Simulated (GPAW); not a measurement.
# Screening of a field by SbI3 monolayer, part 2 of 2

How does SbI3 monolayer screen a perpendicular field?

GPAW 26.7.0; GPAW, PAW setups; layer in a repeated cell with vacuum, relaxation of atoms and in-plane cell (the session's first sound run).

So far. Step 5 (Field on): The dipole is now -0.158 e Å, against -8.9e-4 in the run without a field.

### Step 8. In a field

Level of this step: GPAW, PAW setups; slab in vacuum (GPAW).

The input, run.py:

```python
import json
import numpy as np
from ase import Atoms
from gpaw import GPAW, PW
from gpaw.external import ConstantElectricField

slab = Atoms(
    ['I', 'I', 'I', 'Sb', 'Sb', 'I', 'I', 'I'],
    positions=[
        [4.95158, -0.00000, 8.00000],
        [-2.47579, 4.28820, 8.00000],
        [1.35459, 2.34622, 8.00000],
        [-0.00000, 4.42294, 9.79033],
        [3.83039, 2.21148, 9.79033],
        [2.70918, -0.00000, 11.58066],
        [-1.35459, 2.34622, 11.58066],
        [2.47579, 4.28820, 11.58066]],
    cell=[[7.66077, -0.0, 0.0], [-3.83038, 6.63442, 0.0], [0.0, 0.0, 19.5807]],
    pbc=[True, True, False])

slab.calc = GPAW(mode=PW(400), xc='PBE', kpts={'size': (6, 6, 1), 'gamma': True},
                 occupations={'name': 'fermi-dirac', 'width': 0.05}, nbands='160%',
                 convergence={'density': 1e-05}, maxiter=200,
                 poissonsolver={'dipolelayer': 'xy'},
                 external=ConstantElectricField(0.1, [0, 0, 1]),
                 symmetry={'tolerance': 1e-3}, txt='slab.txt')
result = {}
energy = slab.get_potential_energy()
fermi = slab.calc.get_fermi_level()
v = slab.calc.get_electrostatic_potential().mean((0, 1)) - fermi
n = slab.calc.get_pseudo_density().mean((0, 1))
L = slab.cell[2, 2]
z = np.arange(len(v)) * L / len(v)
low, high = slab.positions[:, 2].min(), slab.positions[:, 2].max()
below, above = np.interp([low - 5.8, high + 5.8], z, v)
slopes = [np.interp(x, z, np.gradient(v, z)) for x in (low - 5.8, high + 5.8)]
eps = np.array([[slab.calc.get_eigenvalues(k, s) for k in range(len(slab.calc.get_ibz_k_points()))]
                for s in range(slab.calc.get_number_of_spins())]) - fermi
top, bottom = eps[eps < 0].max(), eps[eps > 0].min()
dipole = slab.get_dipole_moment()[2]
print(f'energy {energy:.4f} eV, Fermi level {fermi:.4f} eV, dipole {dipole:.5f} e A')
print(f'potential 5.8 A off the faces, from the Fermi level: lower {below:.4f} eV, upper {above:.4f} eV')
print(f'slope of the potential there: lower {slopes[0]:.5f}, upper {slopes[1]:.5f} eV/A')
print(f'nearest levels on the mesh: {top:.4f} and {bottom:.4f} eV')
print('magnetic moment', round(slab.get_magnetic_moment(), 3))
result.update(energy=energy, fermi=fermi, dipole=dipole, below=below, above=above, slopes=slopes, edges=[top, bottom],
              z=z.tolist(), v=v.tolist(), n=n.tolist(), positions=slab.positions.tolist(),
              forces=slab.get_forces(apply_constraint=False).tolist(), moments=slab.get_magnetic_moments().tolist())
json.dump(result, open('result.json', 'w'))
```

The run is started by

```console
$ OMP_NUM_THREADS=1 OPENBLAS_NUM_THREADS=1 python run.py
```

The program printed:

```text
energy -20.4331 eV, Fermi level -2.2145 eV, dipole 0.15848 e A
potential 5.8 A off the faces, from the Fermi level: lower 5.3452 eV, upper 4.7809 eV
slope of the potential there: lower -0.00014, upper -0.00001 eV/A
nearest levels on the mesh: -1.2029 and 1.0396 eV
magnetic moment 0.0
```

Elapsed: 5.8 min, on 1 thread of Arm Neoverse V2, shared host; peak memory 0.82 GiB.

Electrostatic potential energy of an electron (without an applied field's), less the Fermi level, planar mean against z:

```csv
z (Å),"electrostatic potential energy of an electron (without an applied field's), less the Fermi level, planar mean (eV)"
0.0,5.06
0.5,5.35
1.0,5.34
1.5,5.35
2.0,5.35
2.5,5.35
3.0,5.35
3.5,5.35
4.0,5.34
4.5,5.34
5.0,5.34
5.5,5.31
6.0,5.21
6.5,4.77
7.0,2.88
7.5,-3.82
8.0,-11.9
8.5,-4.90
9.0,-0.695
9.5,-4.43
10.0,-5.27
10.5,-0.984
11.0,-3.79
11.5,-12.0
12.0,-5.93
12.5,1.76
13.0,4.08
13.5,4.62
14.0,4.75
14.5,4.77
15.0,4.78
15.5,4.78
16.0,4.78
16.5,4.78
17.0,4.78
17.5,4.78
18.0,4.78
18.5,4.78
19.0,4.78
```

The dipole is now 0.158 e Å, against -8.9e-4 in the run without a field.

### Step 9. In a field

run.py: that of step 8 with these lines changed.

```diff
@@ -24,3 +24,3 @@
                  poissonsolver={'dipolelayer': 'xy'},
-                 external=ConstantElectricField(0.1, [0, 0, 1]),
+                 external=ConstantElectricField(0.2, [0, 0, 1]),
                  symmetry={'tolerance': 1e-3}, txt='slab.txt')
```

The program printed:

```text
energy -20.4569 eV, Fermi level -2.2062 eV, dipole 0.31701 e A
potential 5.8 A off the faces, from the Fermi level: lower 5.6198 eV, upper 4.4911 eV
slope of the potential there: lower -0.00021, upper -0.00008 eV/A
nearest levels on the mesh: -1.2124 and 1.0299 eV
magnetic moment 0.0
```

Elapsed: 5.8 min, on 1 thread; peak memory 0.82 GiB.

The electrostatic potential energy of an electron (without an applied field's), less the Fermi level, planar mean by z:

```
z (Å)  electrostatic potential energy of an electron (without an applied field's), less the Fermi level, planar mean (eV)
  0.0                                                                                                                5.06
  0.5                                                                                                                5.62
  1.0                                                                                                                5.62
  1.5                                                                                                                5.62
  2.0                                                                                                                5.62
  2.5                                                                                                                5.62
  3.0                                                                                                                5.62
  3.5                                                                                                                5.62
  4.0                                                                                                                5.62
  4.5                                                                                                                5.62
  5.0                                                                                                                5.61
  5.5                                                                                                                5.59
  6.0                                                                                                                5.48
  6.5                                                                                                                5.03
  7.0                                                                                                                3.11
  7.5                                                                                                               -3.62
  8.0                                                                                                               -11.7
  8.5                                                                                                               -4.79
  9.0                                                                                                              -0.632
  9.5                                                                                                               -4.42
 10.0                                                                                                               -5.30
 10.5                                                                                                               -1.06
 11.0                                                                                                               -3.92
 11.5                                                                                                               -12.2
 12.0                                                                                                               -6.15
 12.5                                                                                                                1.51
 13.0                                                                                                                3.81
 13.5                                                                                                                4.34
 14.0                                                                                                                4.46
 14.5                                                                                                                4.48
 15.0                                                                                                                4.49
 15.5                                                                                                                4.49
 16.0                                                                                                                4.49
 16.5                                                                                                                4.49
 17.0                                                                                                                4.49
 17.5                                                                                                                4.49
 18.0                                                                                                                4.49
 18.5                                                                                                                4.49
 19.0                                                                                                                4.49
```

The dipole is now 0.317 e Å, against -8.9e-4 in the run without a field.

### Step 10. In a field

run.py: that of step 9 with these lines changed.

```diff
@@ -24,3 +24,3 @@
                  poissonsolver={'dipolelayer': 'xy'},
-                 external=ConstantElectricField(0.2, [0, 0, 1]),
+                 external=ConstantElectricField(0.3, [0, 0, 1]),
                  symmetry={'tolerance': 1e-3}, txt='slab.txt')
```

The program printed:

```text
energy -20.4965 eV, Fermi level -2.2367 eV, dipole 0.47563 e A
potential 5.8 A off the faces, from the Fermi level: lower 5.9338 eV, upper 4.2404 eV
slope of the potential there: lower -0.00028, upper -0.00015 eV/A
nearest levels on the mesh: -1.1839 and 1.0580 eV
magnetic moment 0.0
```

Elapsed: 5.3 min, on 1 thread; peak memory 0.82 GiB.

Electrostatic potential energy of an electron (without an applied field's), less the Fermi level, planar mean against z:

z (Å), electrostatic potential energy of an electron (without an applied field's), less the Fermi level, planar mean (eV) and a bar from the least value:
```
        0        5.1 #############################
        1        5.9 ##############################
        2        5.9 ##############################
        3        5.9 ##############################
        4        5.9 ##############################
        5        5.9 ##############################
        6        5.8 ##############################
        7        3.4 ##########################
        8      -11.5 
        9       -0.5 ###################
       10       -5.3 ###########
       11       -4.0 #############
       12       -6.3 #########
       13        3.6 ##########################
       14        4.2 ###########################
       15        4.2 ###########################
       16        4.2 ###########################
       17        4.2 ###########################
       18        4.2 ###########################
       19        4.2 ###########################
```

The dipole is now 0.476 e Å, against -8.9e-4 in the run without a field.

### Step 11. The series

The members are put on one axis.

This step: induced dipole against applied field (GPAW 26.7.0).

Table of dipole along the normal by field:

```
field (V/Å)  dipole along the normal (e·Å)
     -0.200                         -0.317
     -0.100                         -0.158
     -0.050                        -0.0792
      0.000                        -8.9e-4
      0.050                         0.0792
      0.100                          0.158
      0.200                          0.317
      0.300                          0.476
```

### Step 12. A changed run

One more run, with changed settings.

This step: GPAW, PAW setups; slab in vacuum (GPAW 26.7.0).

run.py: that of step 10 with these lines changed.

```diff
@@ -3,4 +3,3 @@
 from ase import Atoms
-from gpaw import GPAW, PW
-from gpaw.external import ConstantElectricField
+from gpaw import GPAW
 
@@ -20,7 +19,6 @@
 
-slab.calc = GPAW(mode=PW(400), xc='PBE', kpts={'size': (6, 6, 1), 'gamma': True},
+slab.calc = GPAW(mode='fd', h=0.4, xc='PBE', kpts={'size': (6, 6, 1), 'gamma': True},
                  occupations={'name': 'fermi-dirac', 'width': 0.05}, nbands='160%',
-                 convergence={'density': 1e-05}, maxiter=200,
+                 convergence={'density': 1e-05}, maxiter=50,
                  poissonsolver={'dipolelayer': 'xy'},
-                 external=ConstantElectricField(0.3, [0, 0, 1]),
                  symmetry={'tolerance': 1e-3}, txt='slab.txt')
```

The program printed:

```text
energy -21.7485 eV, Fermi level -5.0361 eV, dipole -0.00140 e A
potential 5.8 A off the faces, from the Fermi level: lower 5.0335 eV, upper 5.0387 eV
slope of the potential there: lower -0.00001, upper 0.00001 eV/A
nearest levels on the mesh: -1.2427 and 1.0726 eV
magnetic moment 0.0
```

The job ended after 80 s (1 thread; peak memory 0.27 GiB).

The run finished. A setting was moved off its sound value on purpose, so it serves as a test and not as the result.

The fault put into the input: a grid far too coarse (mode = "fd" and h = 0.4).

The two runs compared:

```
                    quantity  this run  sound run  difference
    upper work function (eV)    5.0387     5.0938     -0.0551
    lower work function (eV)    5.0335     5.0886     -0.0551
upper ionisation energy (eV)    6.2814     6.2679      0.0135
```

One result that differs is the lower work function, 5.03 eV against 5.09 eV.

### Step 13. Outcome

```yaml
work_function_upper_and_lower_face_fermi_level_placed_in_the_gap_by_the_smearing: 5.094 and 5.089 eV
ionisation_energy_from_the_upper_face_highest_filled_level_on_the_mesh: 6.27 eV
electron_affinity_from_the_upper_face_lowest_empty_kohn_sham_level_on_the_mesh: 4.03 eV
dipole_along_the_normal: -8.9e-4 e Å, near the numerical noise
induced_dipole_per_field: 1.59 e Å per V/Å
out_of_plane_polarisability_per_area_alpha_eps_0_a: 5.64 Å
```

**Reading.** The field induces 1.59 e Å per V/Å, a polarisable thickness α/(ε0 A) of 5.64 Å beside 3.58 Å between the outermost nuclei. A perfect conductor would give the distance between its two image planes; a dielectric of thickness t gives t(1 - 1/ε). The levels nearest the Fermi level on the mesh lie 2.24 eV apart, so the slab is gapped there: the smearing puts the Fermi level inside the gap, and from either face the ionisation energy is the work function plus 1.2 eV. Both are Kohn-Sham levels on the mesh, and semilocal gaps are too small, so the affinity tends to come out too large and the ionisation energy too small. The induced dipole is linear in the field over this range. The starting lattice was a guess from atomic radii; the relaxation moved it by 11 %. With elements this heavy, spin-orbit coupling can move band edges by tenths of an eV. The small printed dipole stands for a step of 3.2 meV from the lower to the upper face, and the probes find 5.2 meV; values this small are near the numerical noise of both. The layer's cell and atoms come from the relaxation; spin-orbit coupling and temperature are left out.

[Logs are printed without paths, hosts, clocks, repeated set-up lines and the standing remarks that a program may print on its own settings, such as how far it seeks lower states.]

[Hosts, paths, dates, database ids (printed as entryN), source tags and the programs' standing remarks are cut or masked in the printed files.]
